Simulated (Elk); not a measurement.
# Magnetic state of Co from several starts

A self-consistent run ends on one state, which hangs on the start. Several orders of Co are started in Elk and their energies compared.

Main program and level: Elk 11.2.3 (patched build); PBE; all-electron APW+lo, Dirac cores, scalar-relativistic bands.

## Step 1: Set-up

The structure is hexagonal, space group P6_3/mmc (No. 194). The conventional cell has a = 2.471 Å, b = 2.471 Å, c = 8.088 Å, α = 90.00°, β = 90.00°, γ = 120.00°. Co has 12 Co at 2.47 Å nearest. Nearest to Co lie 12 Co at 2.47 Å.

The cell comes from a database of computed structures and need not be the stable phase.

The settings of this session are not all sound (see the inputs), so it shows what such settings give, not the properties of the crystal.

## Step 2: Start 1: ferro ++++

Parallel moments need no larger cell; this start tests for a ferromagnetic state only.

Moments are seeded by fields in the spheres (the last three columns under atoms), set against the wanted direction and reduced each loop.

elk.in

```
tasks
  0

xctype
  20

rgkmax
  7.0

nempty
  12

swidth
  0.012

reducebf
  0.5

epsengy
  1e-05

maxscl
  100

lmaxi
  2

spinpol
  .true.

sppath
  './'

avec
  4.66868513987 0.00000000000 0.00000000000
  -2.33434257003 4.04319993344 0.00000000000
  0.00000000000 0.00000000000 15.28454671394

atoms
  1
  'Co.in'
  4
  0.0000000000 0.0000000000 0.0000000000   0.000000 0.000000 -0.060000
  0.3333333300 0.6666666700 0.2500000000   0.000000 0.000000 -0.060000
  0.0000000000 0.0000000000 0.5000000000   0.000000 0.000000 -0.060000
  0.6666666700 0.3333333300 0.7500000000   0.000000 0.000000 -0.060000

ngridk
  12 12 4
```

The run is started by

```console
OMP_NUM_THREADS=4 elk
```

Numbers of over 12 decimals in the logs are rounded to 6 here.

The program printed:

```text
Warning(gndstate): core states of species 1 leak from the muffin-tin :   0.7665174672E-03

--- INFO.OUT ---
┌─────────────────────────┐
│ Elk code version 11.2.3 │
└─────────────────────────┘

All units are atomic (Hartree, Bohr, etc.)

┌─────────────────────────────────────────────────┐
│ Ground-state run starting from atomic densities │
└─────────────────────────────────────────────────┘

Lattice vectors :
   4.668685140       0.000000000       0.000000000
  -2.334342570       4.043199933       0.000000000
   0.000000000       0.000000000       15.28454671

Reciprocal lattice vectors :
   1.345814746      0.7770065061      -0.000000000
   0.000000000       1.554013012       0.000000000
   0.000000000      -0.000000000      0.4110809058

Unit cell volume      :    288.5176371
Brillouin zone volume :   0.8597402084

Muffin-tin inner radius fraction :   0.1000000000E-01

Nuclei treated as point charges

Species : 1 (Co)
 parameters loaded from : Co.in
 name : cobalt
 nuclear charge    :   -27.00000000
 electronic charge :    27.00000000
 atomic mass :    107428.6517
 muffin-tin radius :    2.309342570
 number of radial points in muffin-tin :    993
 inner part over the whole radius :   0.9953796513E-02
 number on inner part of muffin-tin    :    700
 approximate nuclear radius :   0.7243775530E-04
 number of mesh points to nuclear radius :    334
 atomic positions (lattice), magnetic fields (Cartesian) :
  1 :   0.00000000  0.00000000  0.00000000    0.00000000  0.00000000 -0.06000000
  2 :   0.33333333 -0.33333333  0.25000000    0.00000000  0.00000000 -0.06000000
  3 :   0.00000000  0.00000000  0.50000000    0.00000000  0.00000000 -0.06000000
  4 :  -0.33333333  0.33333333 -0.25000000    0.00000000  0.00000000 -0.06000000

Total number of atoms per unit cell :    4
Total muffin-tin volume :    206.3543767
 ratio of muffin-tin to unit cell volume :   0.7152227462

Spin treatment :
 spin-polarised
 global magnetic field (Cartesian) :    0.000000000       0.000000000       0.000000000
 collinear magnetisation in z-direction

Number of Bravais lattice symmetries :   24
Number of crystal symmetries         :   24
Crystal has inversion symmetry
Real symmetric eigensolver will be used

k-point grid :     12    12     4
k-point offset :    0.000000000       0.000000000       0.000000000
k-point set is reduced with full crystal symmetry group
Total number of k-points :       57

Muffin-tin radius times maximum |G+k| :    7.000000000
 using average radius
Maximum |G+k| for APW functions       :    3.031165705
Maximum (1/2)|G+k|²                   :    4.593982767
Maximum |G| for potential and density :    12.00000000
Constant for pseudocharge density :    7
 order of it for each species :   14
 order of it for pair densities of each species (exact exchange by exxq0 0: 14) :   10
Radial integration step length :    1

G-vector grid sizes :     18    18    60
Number of G-vectors :     8417

Maximum angular momentum used for
 APW functions            :    8
 outer part of muffin-tin :    6
 inner part of muffin-tin :    2

Total nuclear charge    :   -108.0000000
Total core charge       :    48.00000000
Total valence charge    :    60.00000000
Total excess charge     :    0.000000000
Total electronic charge :    108.0000000

Effective Wigner radius, rₛ :   0.8607690982

Number of empty states         :     48
Total number of valence states :    158
Total number of core states    :     48

Third-order local-orbitals added for an l without core states : T
Total number of local-orbitals :     88

Exchange-correlation functional :     20     0     0
 Perdew-Burke-Ernzerhof, Phys. Rev. Lett. 77, 3865 (1996)
 gradient requirement :    1
 generalised gradient approximation (GGA)

Smearing type :    3
 Fermi-Dirac
Smearing width :   0.1200000000E-01
Effective electronic temperature (K) :    3789.300298

Mixing type :    3
 Broyden mixing, J. Phys. A: Math. Gen. 17, L317 (1984)

Kohn-Sham potential initialised from atomic data

┌──────────────────────────────┐
│ Self-consistent loop started │
└──────────────────────────────┘

┌─────────────────┐
│ Loop number : 1 │
└─────────────────┘

Energies :
 Fermi                       :     0.231585
 sum of occupied eigenvalues :     -3222.7659349453
 electron kinetic            :      5650.3274950912
 core electron kinetic       :      5116.3102453280
 Coulomb                     :     -10986.297936232
 Coulomb potential           :     -8561.9287721847
 nuclear-nuclear             :     -1011.6205672740
 electron-nuclear            :     -11429.528053980
 Hartree                     :      1454.8506850216
 Madelung                    :     -6705.3335501401
 xc potential                :     -310.71932329667
 xc effective B-field        :    -0.327168
 external B-field            :      0.000000
 exchange                    :     -233.23028081210
 correlation                 :     -5.108108
 electron entropic           :    -0.54454485130211E-01
 total energy                :     -5574.3632840189
 (external B-field energy excluded from total)

Density of states at Fermi energy :    111.4168675
 (states/Hartree/unit cell)

Estimated indirect band gap :   0.3488923011E-03
 from k-point 6 to k-point 28
Estimated direct band gap   :   0.3513943824E-02
 at k-point 6

Charges :
 core                        :    48.00000000
 valence                     :    60.00000000
 interstitial                :    3.619965663
 muffin-tins (core leakage)
  species : 1 (Co)
   atom 1                    :    26.09489961     (  0.7918570264E-03)
   atom 2                    :    26.09511756     (  0.7918355059E-03)
   atom 3                    :    26.09489961     (  0.7918570264E-03)
   atom 4                    :    26.09511756     (  0.7918355059E-03)
 total in muffin-tins        :    104.3800343
 total calculated charge     :    107.9937391
 total charge                :    108.0000000
 error                       :   0.6260904919E-02

Moments :
 interstitial                :  -0.1663340756
 muffin-tins
  species : 1 (Co)
   atom 1                    :    1.925267793
   atom 2                    :    1.926466424
   atom 3                    :    1.925267793
   atom 4                    :    1.926466424
 total in muffin-tins        :    7.703468435
 total moment                :    7.537134360

┌─────────────────┐
│ Loop number : 2 │
└─────────────────┘

Energies :
 Fermi                       :     0.232035
 sum of occupied eigenvalues :     -3222.7470135102
 electron kinetic            :      5642.6935901951
 core electron kinetic       :      5112.3001292542
 Coulomb                     :     -10986.524498567
 Coulomb potential           :     -8561.8146395938
 nuclear-nuclear             :     -1011.6205672740
 electron-nuclear            :     -11430.096471361
 Hartree                     :      1455.1925400671
 Madelung                    :     -6705.6171787706
 xc potential                :     -303.26248776701
 xc effective B-field        :    -0.326363
 external B-field            :      0.000000
 exchange                    :     -233.25124623770
 correlation                 :     -5.108111
 electron entropic           :    -0.54543328260276E-01
 total energy                :     -5582.2448084970
 (external B-field energy excluded from total)

Density of states at Fermi energy :    111.5894674
 (states/Hartree/unit cell)

Estimated indirect band gap :   0.1151701436E-03
 from k-point 28 to k-point 6
Estimated direct band gap   :   0.5250463171E-02
 at k-point 4

Charges :
 core                        :    48.00000000
 valence                     :    60.00000000
 interstitial                :    3.613559267
 muffin-tins (core leakage)
  species : 1 (Co)
   atom 1                    :    26.09655744     (  0.7909908250E-03)
   atom 2                    :    26.09666292     (  0.7909663546E-03)
   atom 3                    :    26.09655744     (  0.7909908250E-03)
   atom 4                    :    26.09666292     (  0.7909663546E-03)
 total in muffin-tins        :    104.3864407
 total calculated charge     :    107.9937421
 total charge                :    108.0000000
 error                       :   0.6257931253E-02

Moments :
 interstitial                :  -0.1665953314
 muffin-tins
  species : 1 (Co)
   atom 1                    :    1.922598776
   atom 2                    :    1.923936901
   atom 3                    :    1.922598776
   atom 4                    :    1.923936901
 total in muffin-tins        :    7.693071352
 total moment                :    7.526476021

RMS change in Kohn-Sham potential (target) :    5.513797463     (  0.1000000000E-05)
Absolute change in total energy (target)   :    7.881524478     (  0.1000000000E-04)

[... loops 3 to 23 left out ...]

┌──────────────────┐
│ Loop number : 24 │
└──────────────────┘

Energies :
 Fermi                       :     0.324468
 sum of occupied eigenvalues :     -3211.9299836821
 electron kinetic            :      5656.5618028578
 core electron kinetic       :      5116.4964559099
 Coulomb                     :     -10991.598714211
 Coulomb potential           :     -8558.3754593391
 nuclear-nuclear             :     -1011.6205672740
 electron-nuclear            :     -11443.833303096
 Hartree                     :      1463.8551561584
 Madelung                    :     -6712.4109845416
 xc potential                :     -309.96428370429
 xc effective B-field        :    -0.152044
 external B-field            :      0.000000
 exchange                    :     -233.69443508538
 correlation                 :     -5.114172
 electron entropic           :    -0.77952104626614E-01
 total energy                :     -5573.9234701640
 (external B-field energy excluded from total)

Density of states at Fermi energy :    161.2760221
 (states/Hartree/unit cell)

Estimated indirect band gap :   0.2013102978E-03
 from k-point 49 to k-point 32
Estimated direct band gap   :   0.4796197434E-02
 at k-point 23

Charges :
 core                        :    48.00000000
 valence                     :    60.00000000
 interstitial                :    3.411191602
 muffin-tins (core leakage)
  species : 1 (Co)
   atom 1                    :    26.14734260     (  0.7665175432E-03)
   atom 2                    :    26.14706160     (  0.7662469731E-03)
   atom 3                    :    26.14734260     (  0.7665175432E-03)
   atom 4                    :    26.14706160     (  0.7662469731E-03)
 total in muffin-tins        :    104.5888084
 total calculated charge     :    107.9937557
 total charge                :    108.0000000
 error                       :   0.6244298349E-02

Moments :
 interstitial                :  -0.1335223687
 muffin-tins
  species : 1 (Co)
   atom 1                    :    1.311400865
   atom 2                    :    1.309047043
   atom 3                    :    1.311400865
   atom 4                    :    1.309047043
 total in muffin-tins        :    5.240895815
 total moment                :    5.107373446

RMS change in Kohn-Sham potential (target) :   0.4449395483E-06 (  0.1000000000E-05)
Absolute change in total energy (target)   :   0.1050753781E-05 (  0.1000000000E-04)

Convergence targets achieved

┌──────────────────┐
│ Loop number : 25 │
└──────────────────┘

Energies :
 Fermi                       :     0.324467
 sum of occupied eigenvalues :     -3211.9299988275
 electron kinetic            :      5656.5618042657
 core electron kinetic       :      5116.4964520605
 Coulomb                     :     -10991.598726149
 Coulomb potential           :     -8558.3754598481
 nuclear-nuclear             :     -1011.6205672740
 electron-nuclear            :     -11443.833328136
 Hartree                     :      1463.8551692611
 Madelung                    :     -6712.4109962251
 xc potential                :     -309.96430491770
 xc effective B-field        :    -0.152039
 external B-field            :      0.000000
 exchange                    :     -233.69443317266
 correlation                 :     -5.114172
 electron entropic           :    -0.77952892054128E-01
 total energy                :     -5573.9234798021
 (external B-field energy excluded from total)

Density of states at Fermi energy :    161.2780439
 (states/Hartree/unit cell)

Estimated indirect band gap :   0.2003858410E-03
 from k-point 49 to k-point 32
Estimated direct band gap   :   0.4796216226E-02
 at k-point 23

Charges :
 core                        :    48.00000000
 valence                     :    60.00000000
 interstitial                :    3.411191043
 muffin-tins (core leakage)
  species : 1 (Co)
   atom 1                    :    26.14734331     (  0.7665174672E-03)
   atom 2                    :    26.14706117     (  0.7662468610E-03)
   atom 3                    :    26.14734331     (  0.7665174672E-03)
   atom 4                    :    26.14706117     (  0.7662468610E-03)
 total in muffin-tins        :    104.5888090
 total calculated charge     :    107.9937557
 total charge                :    108.0000000
 error                       :   0.6244299560E-02

Moments :
 interstitial                :  -0.1335175957
 muffin-tins
  species : 1 (Co)
   atom 1                    :    1.311369818
   atom 2                    :    1.309037228
   atom 3                    :    1.311369818
   atom 4                    :    1.309037228
 total in muffin-tins        :    5.240814094
 total moment                :    5.107296498

┌──────────────────────────────┐
│ Self-consistent loop stopped │
└──────────────────────────────┘

Warning : core states of species 1 leak from the muffin-tin :   0.7665174672E-03

Wrote STATE.OUT
```

Elapsed: 5.1 min, on 4 threads of Arm Neoverse V1, shared host; peak memory 0.49 GiB; 20 min of CPU time.

Spin moment in the muffin-tin sphere by atom:

```csv
atom,spin moment in the muffin-tin sphere (μB)
Co1,1.31
Co2,1.31
Co3,1.31
Co4,1.31
```

This step gave:

```yaml
density_of_states_at_the_fermi_level: 5.927 states/eV/cell
moment_between_the_spheres: -0.1335 μB
magnetization: 5.107 μB
final_state: ferromagnetic
```

After 25 cycles the largest moment stands at 1.31 μB.

(Part 1 of 2 ends here.)

[Logs and program files are shortened in this print: banners, set-up blocks, solver, clock and traceback lines can be left out without a mark of their own.]

[Logs are printed without paths, hosts, clocks, repeated set-up lines and the standing remarks that a program may print on its own settings, such as how far it seeks lower states.]

[Hosts, paths, dates, database ids (printed as entryN), source tags and the programs' standing remarks are cut or masked in the printed files.]

[Where a cell is said to come from a database of computed structures, the database is the Materials Project.]
